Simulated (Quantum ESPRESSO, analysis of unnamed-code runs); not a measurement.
# Vibrations at H_i in C (Fd-3m) from displaced atoms (Quantum ESPRESSO)

Aim: the highest vibrational modes at H_i in C (Fd-3m), charge +1, from forces under small displacements. Model: a cell of 128 host atoms with 1 H put in.

Program: Quantum ESPRESSO 7.5. Level of theory: Quantum ESPRESSO plane-wave DFT, PBE, GBRV 1.5 PBE potentials; relaxation and finite-displacement force constants of a defect supercell. Results are calculated unless marked as measured.

## 1. The starting structure

The cell holds 129 atoms: 128 C and 1 H. Cell: a = 10.100 Å, b = 10.100 Å, c = 10.100 Å, α = 60.0°, β = 60.0°, γ = 60.0°. It derives from C. Nearest the centre at fractional (0.634, 0.455, 0.455): H129 at 0.14 Å, C85 at 1.21 Å, C86 at 1.52 Å, C78 at 1.56 Å, C115 at 1.63 Å, C117 at 1.68 Å, C109 at 1.78 Å, C84 at 1.83 Å. The cell carries charge +1.

The host's cell was relaxed beforehand at this level; the supercell's shortest repeat is 10.1 Å, and it is sampled at the zone centre.

## 2. Relaxation

Harmonic modes want a structure without forces; the start is slightly displaced and has no symmetry.

Contents of pw.in:

```
&CONTROL
  calculation = 'relax'
  prefix = 'pwscf'
  outdir = './tmp'
  pseudo_dir = './pseudo'
  tprnfor = .true.
  disk_io = 'low'
  nstep = 90
  forc_conv_thr = 0.00047
  etot_conv_thr = 0.0001
/
&SYSTEM
  ibrav = 0
  nat = 129
  ntyp = 2
  ecutwfc = 45
  ecutrho = 360
  nbnd = 264
  occupations = 'smearing'
  smearing = 'fd'
  degauss = 0.00073499
  tot_charge = 1
  nosym = .true.
/
&ELECTRONS
  conv_thr = 1d-07
  electron_maxstep = 100
  mixing_beta = 0.5
/
&IONS
  ion_dynamics = 'bfgs'
/
ATOMIC_SPECIES
C     12.0110 c_pbe_v1.2.uspp.F.UPF
H      1.0080 h_pbe_v1.4.uspp.F.UPF
CELL_PARAMETERS angstrom
   0.0000000000    7.1418918431    7.1418918431
   7.1418918431    0.0000000000    7.1418918431
   7.1418918431    7.1418918431    0.0000000000
ATOMIC_POSITIONS crystal
C      0.0000245497   -0.0006003170    0.0006029007
C      0.0619164094    0.0610008514    0.0621286529
[... 8 atom lines left out ...]
C      0.0000775671    0.2478672651    0.2489190155
C      0.0636154620    0.3096884860    0.3136127262
C      0.0003500240    0.2484242494    0.5015074457
[... 5 atom lines left out ...]
C      0.0008455481    0.4990147467    0.2505887573
[... 33 atom lines left out ...]
C      0.2523373915    0.5011365988    0.4959680030
C      0.3124521826    0.5632562985    0.5603339213
C      0.2467762551    0.5027857899    0.7501698812
C      0.3120862019    0.5644573528    0.8092151574
[... 4 atom lines left out ...]
C      0.2505915101    0.7507318422    0.4983416277
[... 14 atom lines left out ...]
C      0.5603431321    0.3132747576    0.3125790677
C      0.5003232432    0.2500871689    0.4978145572
C      0.5702647327    0.3083031867    0.5584744687
C      0.4973430909    0.2545217561    0.7497316568
C      0.5610566791    0.3108981954    0.8139138545
[... 2 atom lines left out ...]
C      0.4969850261    0.5015614251    0.2483934764
C      0.5529817386    0.5664512979    0.2878735437
C      0.4870885805    0.5005980256    0.5134062454
C      0.5742035152    0.5524517881    0.5626695283
C      0.4999337772    0.5001468742    0.7499539378
[... 3 atom lines left out ...]
C      0.5004249760    0.7531916532    0.2467928923
C      0.5612899536    0.8153308798    0.3127363889
C      0.4971206815    0.7534052254    0.4973901018
[... 8 atom lines left out ...]
C      0.8141246731    0.0642414624    0.5595416499
[... 4 atom lines left out ...]
C      0.7510169384    0.2473645857    0.2508409412
C      0.8158278706    0.3058789236    0.3251808861
C      0.7541532036    0.2458254888    0.4978571068
C      0.8307202344    0.3154455446    0.5491200736
C      0.7489606785    0.2488446677    0.7506132239
[... 2 atom lines left out ...]
C      0.8117526769    0.5644096022    0.0637919823
C      0.7356026323    0.5081699652    0.2623314403
C      0.8275909718    0.5629421416    0.2978470117
C      0.7355234681    0.5054938765    0.5045832369
C      0.8131207682    0.5614480196    0.5624930778
[... 4 atom lines left out ...]
C      0.7514620953    0.7503328897    0.2455785331
[... 5 atom lines left out ...]
H      0.6394650313    0.4612793965    0.4610473082
K_POINTS gamma
```

On the command line:

```
OMP_NUM_THREADS=1 mpirun -n 4 pw.x -in pw.in > pw.out
```

Log:

```text
[shortened: banners, details of potentials and solvers, and blank lines are left out]
     gamma-point specific algorithms are used
     one sub-group per band group will be used
     scalapack distributed-memory algorithm (size of sub-group:  2*  2 procs)
     bravais-lattice index     =            0
     lattice parameter (alat)  =      19.0865  a.u.
     unit-cell volume          =    4916.6173 (a.u.)^3
     number of atoms/cell      =          129
     number of atomic types    =            2
     number of electrons       =       512.00
     number of Kohn-Sham states=          264
     kinetic-energy cutoff     =      45.0000  Ry
     charge density cutoff     =     360.0000  Ry
     scf convergence threshold =      1.0E-07
     mixing beta               =       0.5000
     number of iterations used =            8  plain     mixing
     energy convergence thresh.=      1.0E-04
     force convergence thresh. =      4.7E-04
     Exchange-correlation=  SLA  PW   PBX  PBC
                           (   1   4   3   4   0   0   0)
     nstep                     =           90
     crystal axes: (cart. coord. in units of alat)
               a(1) = (   0.000000   0.707107   0.707107 )
               a(2) = (   0.707107   0.000000   0.707107 )
               a(3) = (   0.707107   0.707107   0.000000 )
     PseudoPot. # 1 for C  read from file:
     c_pbe_v1.2.uspp.F.UPF
     Pseudo is Ultrasoft + core correction, Zval =  4.0
     PseudoPot. # 2 for H  read from file:
     h_pbe_v1.4.uspp.F.UPF
     Pseudo is Ultrasoft, Zval =  1.0
     atomic species   valence    mass     pseudopotential
     C                 4.00    12.01100     C ( 1.00)
     H                 1.00     1.00800     H ( 1.00)
     No symmetry found
     site n.     atom                  positions (alat units)
         1        C      tau(   1) = (   0.0000018   0.0004437  -0.0004071  )
         2        C      tau(   2) = (   0.0870657   0.0877131   0.0869156  )
         3        C      tau(   3) = (   0.1768660   0.1787671  -0.0007310  )
         4        C      tau(   4) = (   0.2642436   0.2658925   0.0889184  )
[...]
number of k points=     1  Fermi-Dirac smearing, width (Ry)=  0.0007
                       cart. coord. in units 2pi/alat
        k(    1) = (   0.0000000   0.0000000   0.0000000), wk =   2.0000000
     Dense  grid:   283497 G-vectors     FFT dimensions: ( 120, 120, 120)
     Smooth grid:   100201 G-vectors     FFT dimensions: (  81,  81,  81)
     starting charge     512.9948, renormalised to     512.0000
     Self-consistent Calculation
     iteration #  1     ecut=    45.00 Ry     beta= 0.50
     total energy              =   -1470.27486370 Ry
     estimated scf accuracy    <       7.71644959 Ry
     iteration #  2     ecut=    45.00 Ry     beta= 0.50
     total energy              =   -1470.12029980 Ry
     estimated scf accuracy    <       1.19139410 Ry
     iteration #  3     ecut=    45.00 Ry     beta= 0.50
     total energy              =   -1470.21512221 Ry
     estimated scf accuracy    <       0.06693793 Ry
[...]
estimated scf accuracy    <       0.00002796 Ry
     iteration #  8     ecut=    45.00 Ry     beta= 0.50
     total energy              =   -1470.23475008 Ry
     estimated scf accuracy    <       0.00000330 Ry
     iteration #  9     ecut=    45.00 Ry     beta= 0.50
     total energy              =   -1470.23475119 Ry
     estimated scf accuracy    <       0.00000034 Ry
     iteration # 10     ecut=    45.00 Ry     beta= 0.50
     End of self-consistent calculation
          k = 0.0000 0.0000 0.0000 ( 12551 PWs)   bands (ev):
    -8.3208  -7.2514  -6.6521  -6.4660  -6.4194  -6.3879  -6.3659  -6.3189
    -6.2822  -5.8942  -5.8734  -5.8088  -5.8038  -5.7957  -5.7150  -4.3209
    -3.9438  -3.8324  -3.7665  -3.7207  -3.6706  -3.6491  -3.6215  -3.5912
    -3.5742  -3.5411  -3.5174  -2.7649  -2.6441  -2.4547  -2.3916  -2.3789
[...]
the Fermi energy is    14.7009 ev
!    total energy              =   -1470.23475132 Ry
     estimated scf accuracy    <       0.00000008 Ry
     smearing contrib. (-TS)   =      -0.00000000 Ry
     internal energy E=F+TS    =   -1470.23475132 Ry
     The total energy is F=E-TS. E is the sum of the following terms:
     one-electron contribution =     511.71394405 Ry
     hartree contribution      =     125.43030506 Ry
     xc contribution           =    -471.77443003 Ry
     ewald contribution        =   -1635.60457040 Ry
     convergence has been achieved in  10 iterations
     Forces acting on atoms (cartesian axes, Ry/au):
     atom    1 type  1   force =     0.00165630   -0.01952851    0.00141315
     atom    2 type  1   force =     0.01979389    0.02490728    0.00159660
     atom    3 type  1   force =    -0.01818837   -0.03043215    0.00489182
     atom    4 type  1   force =    -0.00338202    0.00270194   -0.01661420
[...]
Total force =     1.207047     Total SCF correction =     0.000762
     BFGS Geometry Optimization
     Energy error            =      1.5E+00 Ry
     Gradient error          =      3.4E-01 Ry/Bohr
     number of scf cycles    =   1
     number of bfgs steps    =   0
     energy             new  =   -1470.2347513210 Ry
     new trust radius        =       0.5000000000 bohr
     new conv_thr            =       0.0000001000 Ry
ATOMIC_POSITIONS (crystal)
C               -0.0006820821        0.0002073261       -0.0000863516
C                0.0621562221        0.0608751626        0.0636691950
C                0.0005646136       -0.0012487234        0.2500749502
C                0.0636644250        0.0608975677        0.3125575149
[...]
Self-consistent Calculation
[...]
k = 0.0000 0.0000 0.0000 ( 12551 PWs)   bands (ev):
[...]
the Fermi energy is    14.7518 ev
!    total energy              =   -1470.80269385 Ry
[...]
convergence has been achieved in   6 iterations
     Forces acting on atoms (cartesian axes, Ry/au):
[...]
Total force =     0.002674     Total SCF correction =     0.000086
[...]
number of scf cycles    =  21
     number of bfgs steps    =  20
     energy             old  =   -1470.8026739520 Ry
     energy             new  =   -1470.8026938487 Ry
     CASE: energy            _new < energy            _old
     new trust radius        =       0.0037008801 bohr
[...]
ATOMIC_POSITIONS (crystal)
[...]
Self-consistent Calculation
     iteration #  1     ecut=    45.00 Ry     beta= 0.50
     total energy              =   -1470.80270212 Ry
     estimated scf accuracy    <       0.00000255 Ry
     iteration #  2     ecut=    45.00 Ry     beta= 0.50
     total energy              =   -1470.80270232 Ry
     estimated scf accuracy    <       0.00000044 Ry
     iteration #  3     ecut=    45.00 Ry     beta= 0.50
     total energy              =   -1470.80270237 Ry
     estimated scf accuracy    <       0.00000012 Ry
     iteration #  4     ecut=    45.00 Ry     beta= 0.50
     total energy              =   -1470.80270239 Ry
     estimated scf accuracy    <       0.00000001 Ry
     iteration #  5     ecut=    45.00 Ry     beta= 0.50
     total energy              =   -1470.80270239 Ry
     estimated scf accuracy    <          1.8E-09 Ry
     iteration #  6     ecut=    45.00 Ry     beta= 0.50
     End of self-consistent calculation
          k = 0.0000 0.0000 0.0000 ( 12551 PWs)   bands (ev):
    -8.2238  -7.0221  -6.5826  -6.4002  -6.3860  -6.3521  -6.3494  -6.3479
    -6.2948  -5.8513  -5.8416  -5.7942  -5.7933  -5.7804  -5.7759  -4.0855
    -3.8907  -3.6955  -3.6816  -3.6603  -3.6559  -3.6501  -3.6126  -3.6119
    -3.5951  -3.5907  -3.5893  -2.6615  -2.5243  -2.4276  -2.4111  -2.2445
[...]
the Fermi energy is    14.7518 ev
!    total energy              =   -1470.80270239 Ry
     estimated scf accuracy    <          3.0E-10 Ry
     smearing contrib. (-TS)   =      -0.00000000 Ry
     internal energy E=F+TS    =   -1470.80270239 Ry
     The total energy is F=E-TS. E is the sum of the following terms:
     one-electron contribution =     512.28543879 Ry
     hartree contribution      =     125.13770111 Ry
     xc contribution           =    -471.83675352 Ry
     ewald contribution        =   -1636.38908877 Ry
     convergence has been achieved in   6 iterations
     Forces acting on atoms (cartesian axes, Ry/au):
     atom    1 type  1   force =     0.00010749    0.00001699    0.00008564
     atom    2 type  1   force =     0.00011857    0.00003481    0.00010479
     atom    3 type  1   force =     0.00002111   -0.00001608    0.00007512
     atom    4 type  1   force =     0.00003863    0.00001397    0.00000570
[...]
Total force =     0.001735     Total SCF correction =     0.000053
     Energy error            =      8.5E-06 Ry
     Gradient error          =      4.2E-04 Ry/Bohr
     bfgs converged in  22 scf cycles and  21 bfgs steps
     (criteria: energy <  1.0E-04 Ry, force <  4.7E-04 Ry/Bohr)
     End of BFGS Geometry Optimization
     Final energy             =   -1470.8027023909 Ry
Begin final coordinates
ATOMIC_POSITIONS (crystal)
C                0.0004027726       -0.0004844237       -0.0005751969
C                0.0628561395        0.0619857382        0.0619057976
C                0.0003912247       -0.0004270671        0.2493355838
C                0.0627700006        0.0620627442        0.3118865110
[...]
End final coordinates
   JOB DONE.
```

It took 14 min on 4 MPI ranks of Arm Neoverse V1, shared host; peak memory 2.4 GiB; 55 min of CPU time.

The steps of the relaxation:

```
step  energy less that of the first step (eV)
   0                                   0.0000
   1                                  -5.4571
   2                                  -6.8347
   3                                  -7.1159
   4                                  -7.1912
   5                                  -7.2377
   6                                  -7.2973
   7                                  -7.3800
   8                                  -7.4827
   9                                  -7.5424
  10                                  -7.5878
  11                                  -7.6506
  12                                  -7.6891
  13                                  -7.7020
  14                                  -7.7103
  15                                  -7.7164
  16                                  -7.7210
  17                                  -7.7244
  18                                  -7.7262
  19                                  -7.7270
  20                                  -7.7273
  21                                  -7.7274
```

The atoms that moved most (Å):

```
atom      dx      dy      dz  length
H129   0.549  -0.069  -0.020   0.553
 C85  -0.234  -0.139  -0.048   0.276
 C86   0.208   0.038   0.112   0.240
 C84   0.101   0.196   0.024   0.222
C117  -0.060   0.127   0.120   0.185
C110   0.076  -0.028  -0.149   0.170
C115  -0.156   0.013   0.037   0.161
C116   0.102  -0.002  -0.104   0.146
```

From the first step to the last the energy fell by 7.727 eV, and the largest move was 0.55 Å (H129).

## 3. Displaced atoms

Forces at +u and −u give one row of force constants by a central difference; the threshold is tighter, since small differences of forces are read.

4 atoms, the light atom and those nearest to it (C85, C86, C117 and H129) are moved by ±0.015 Å along x, y and z, one at a time: 24 runs. The first:

Contents of pw.in:

```
&CONTROL
  calculation = 'scf'
  prefix = 'pwscf'
  outdir = './tmp'
  pseudo_dir = './pseudo'
  tprnfor = .true.
  disk_io = 'low'
/
&SYSTEM
  ibrav = 0
  nat = 129
  ntyp = 2
  ecutwfc = 45
  ecutrho = 360
  nbnd = 264
  occupations = 'smearing'
  smearing = 'fd'
  degauss = 0.00073499
  tot_charge = 1
  nosym = .true.
/
&ELECTRONS
  conv_thr = 3d-09
  electron_maxstep = 100
  mixing_beta = 0.5
  startingpot = 'file'
  startingwfc = 'file'
/
ATOMIC_SPECIES
C     12.0110 c_pbe_v1.2.uspp.F.UPF
H      1.0080 h_pbe_v1.4.uspp.F.UPF
CELL_PARAMETERS angstrom
   0.0000000000    7.1418918431    7.1418918431
   7.1418918431    0.0000000000    7.1418918431
   7.1418918431    7.1418918431    0.0000000000
ATOMIC_POSITIONS crystal
C      0.0004027726   -0.0004844237   -0.0005751969
C      0.0628561395    0.0619857382    0.0619057976
[... 75 atom lines left out ...]
C      0.5613419520    0.3074584423    0.5614462900
[... 5 atom lines left out ...]
C      0.5612497644    0.5614865875    0.3070307132
C      0.4893793172    0.4915799896    0.4917209939
[... 23 atom lines left out ...]
C      0.7499959768    0.2500397107    0.4988036279
[... 5 atom lines left out ...]
C      0.7500272392    0.4988717555    0.2497844870
[... 13 atom lines left out ...]
H      0.5948302926    0.5031669713    0.4959935745
K_POINTS gamma
```

Log:

```text
[shortened: banners, details of potentials and solvers, and blank lines are left out]
[banner, memory and clock lines left out]
     gamma-point specific algorithms are used
     one sub-group per band group will be used
     bravais-lattice index     =            0
     lattice parameter (alat)  =      19.0865  a.u.
     unit-cell volume          =    4916.6173 (a.u.)^3
     number of atoms/cell      =          129
     number of atomic types    =            2
     number of electrons       =       512.00
     number of Kohn-Sham states=          264
     kinetic-energy cutoff     =      45.0000  Ry
     charge density cutoff     =     360.0000  Ry
     scf convergence threshold =      3.0E-09
     mixing beta               =       0.5000
     number of iterations used =            8  plain     mixing
     Exchange-correlation=  SLA  PW   PBX  PBC
                           (   1   4   3   4   0   0   0)
     crystal axes: (cart. coord. in units of alat)
[...]
The initial density is read from file :
     ./tmp/pwscf.save/charge-density
     Self-consistent Calculation
     iteration #  1     ecut=    45.00 Ry     beta= 0.50
     total energy              =   -1470.80053941 Ry
     estimated scf accuracy    <       0.00670678 Ry
     iteration #  2     ecut=    45.00 Ry     beta= 0.50
[...]
total energy              =   -1470.80238175 Ry
     estimated scf accuracy    <          4.9E-09 Ry
     iteration #  9     ecut=    45.00 Ry     beta= 0.50
[...]
k = 0.0000 0.0000 0.0000 ( 12551 PWs)   bands (ev):
    -8.2248  -7.0264  -6.5790  -6.4021  -6.3849  -6.3525  -6.3492  -6.3475
[...]
the Fermi energy is    14.7513 ev
!    total energy              =   -1470.80238175 Ry
     estimated scf accuracy    <          7.4E-10 Ry
[...]
convergence has been achieved in   9 iterations
     Forces acting on atoms (cartesian axes, Ry/au):
     atom    1 type  1   force =     0.00010848    0.00001541    0.00008440
[...]
Total force =     0.026335     Total SCF correction =     0.000074
```

Elapsed: 44 s, on 4 MPI ranks; peak memory 2.1 GiB; 2.9 min of CPU time.

Force on H129 when it is itself moved (eV/Å):

```
move       Fx       Fy       Fz
  −x   0.2641   0.0809   0.0788
  +x  -0.2924  -0.1081  -0.0879
  −y   0.0916   0.1587   0.1704
  +y  -0.0971  -0.1675  -0.1584
  −z   0.0810   0.1628   0.1816
  +z  -0.0853  -0.1661  -0.1715
```

The 24 runs took 19 min together.

## 4. The modes

The force constants among the moved atoms are symmetrised, corrected on the diagonal by the sum over all atoms, weighted by the masses and diagonalised.

Frequencies (cm⁻¹): 201, 480, 746, 818, 912, 977, 982, 1053, 1082, 1106, 2000, 2838.

The highest, neighbours within 1.3 cm⁻¹ together:

```
mode (cm⁻¹)  modes  mostly on  share
       2838      1       H129   0.97
       2000      1       H129   0.78
       1106      1  3 C atoms   1.00
       1082      1  2 C atoms   0.97
       1053      1  3 C atoms   1.00
        982      1  2 C atoms   0.97
        977      1  2 C atoms   0.96
        912      1  3 C atoms   0.99
```

With one mass changed (modes that lie mostly on that atom and can be followed):

```
atom  new mass (u)  mode (cm⁻¹)  with the new mass (cm⁻¹)  old over new
H129         2.014         2838                      2044         1.389
H129         2.014         2000                      1573         1.272
H129         2.014          201                       144         1.397
```

## 5. Summary of results

```
atoms displaced      : 4
highest modes        : 2838, 2000, 1106, 1082 cm⁻¹
highest mode lies on : H129, share 0.97
```

In words: The highest mode lies at 2838 cm⁻¹, with a share of 0.97 on H129. In the relaxed cell the nearest neighbours of H129 are C86 at 1.14 Å, C85 at 1.15 Å and C117 at 1.65 Å. A mass of 2.01 u on H129 moves the 2838 cm⁻¹ mode to 2044 cm⁻¹, a ratio of 1.389 against 1.414 for the atom alone on a fixed wall. The host's spectrum isn't part of this session; modes inside it are discrete here only because the other atoms are held. The runs told in this session's steps took 33 min of wall time together, on 4 MPI ranks. Limits: harmonic modes at zero temperature, one cell at the zone centre, and PBE's own bond lengths, which move frequencies by a few per cent; hydrogen in a bridge or a short hydrogen bond is strongly anharmonic, and modes on the outer displaced atoms depend on the cut.

[Logs are printed without paths, hosts, clocks, repeated set-up lines and the standing remarks that a program may print on its own settings, such as how far it seeks lower states.]

[Hosts, paths, dates, database ids (printed as entryN), source tags and the programs' standing remarks are cut or masked in the printed files.]
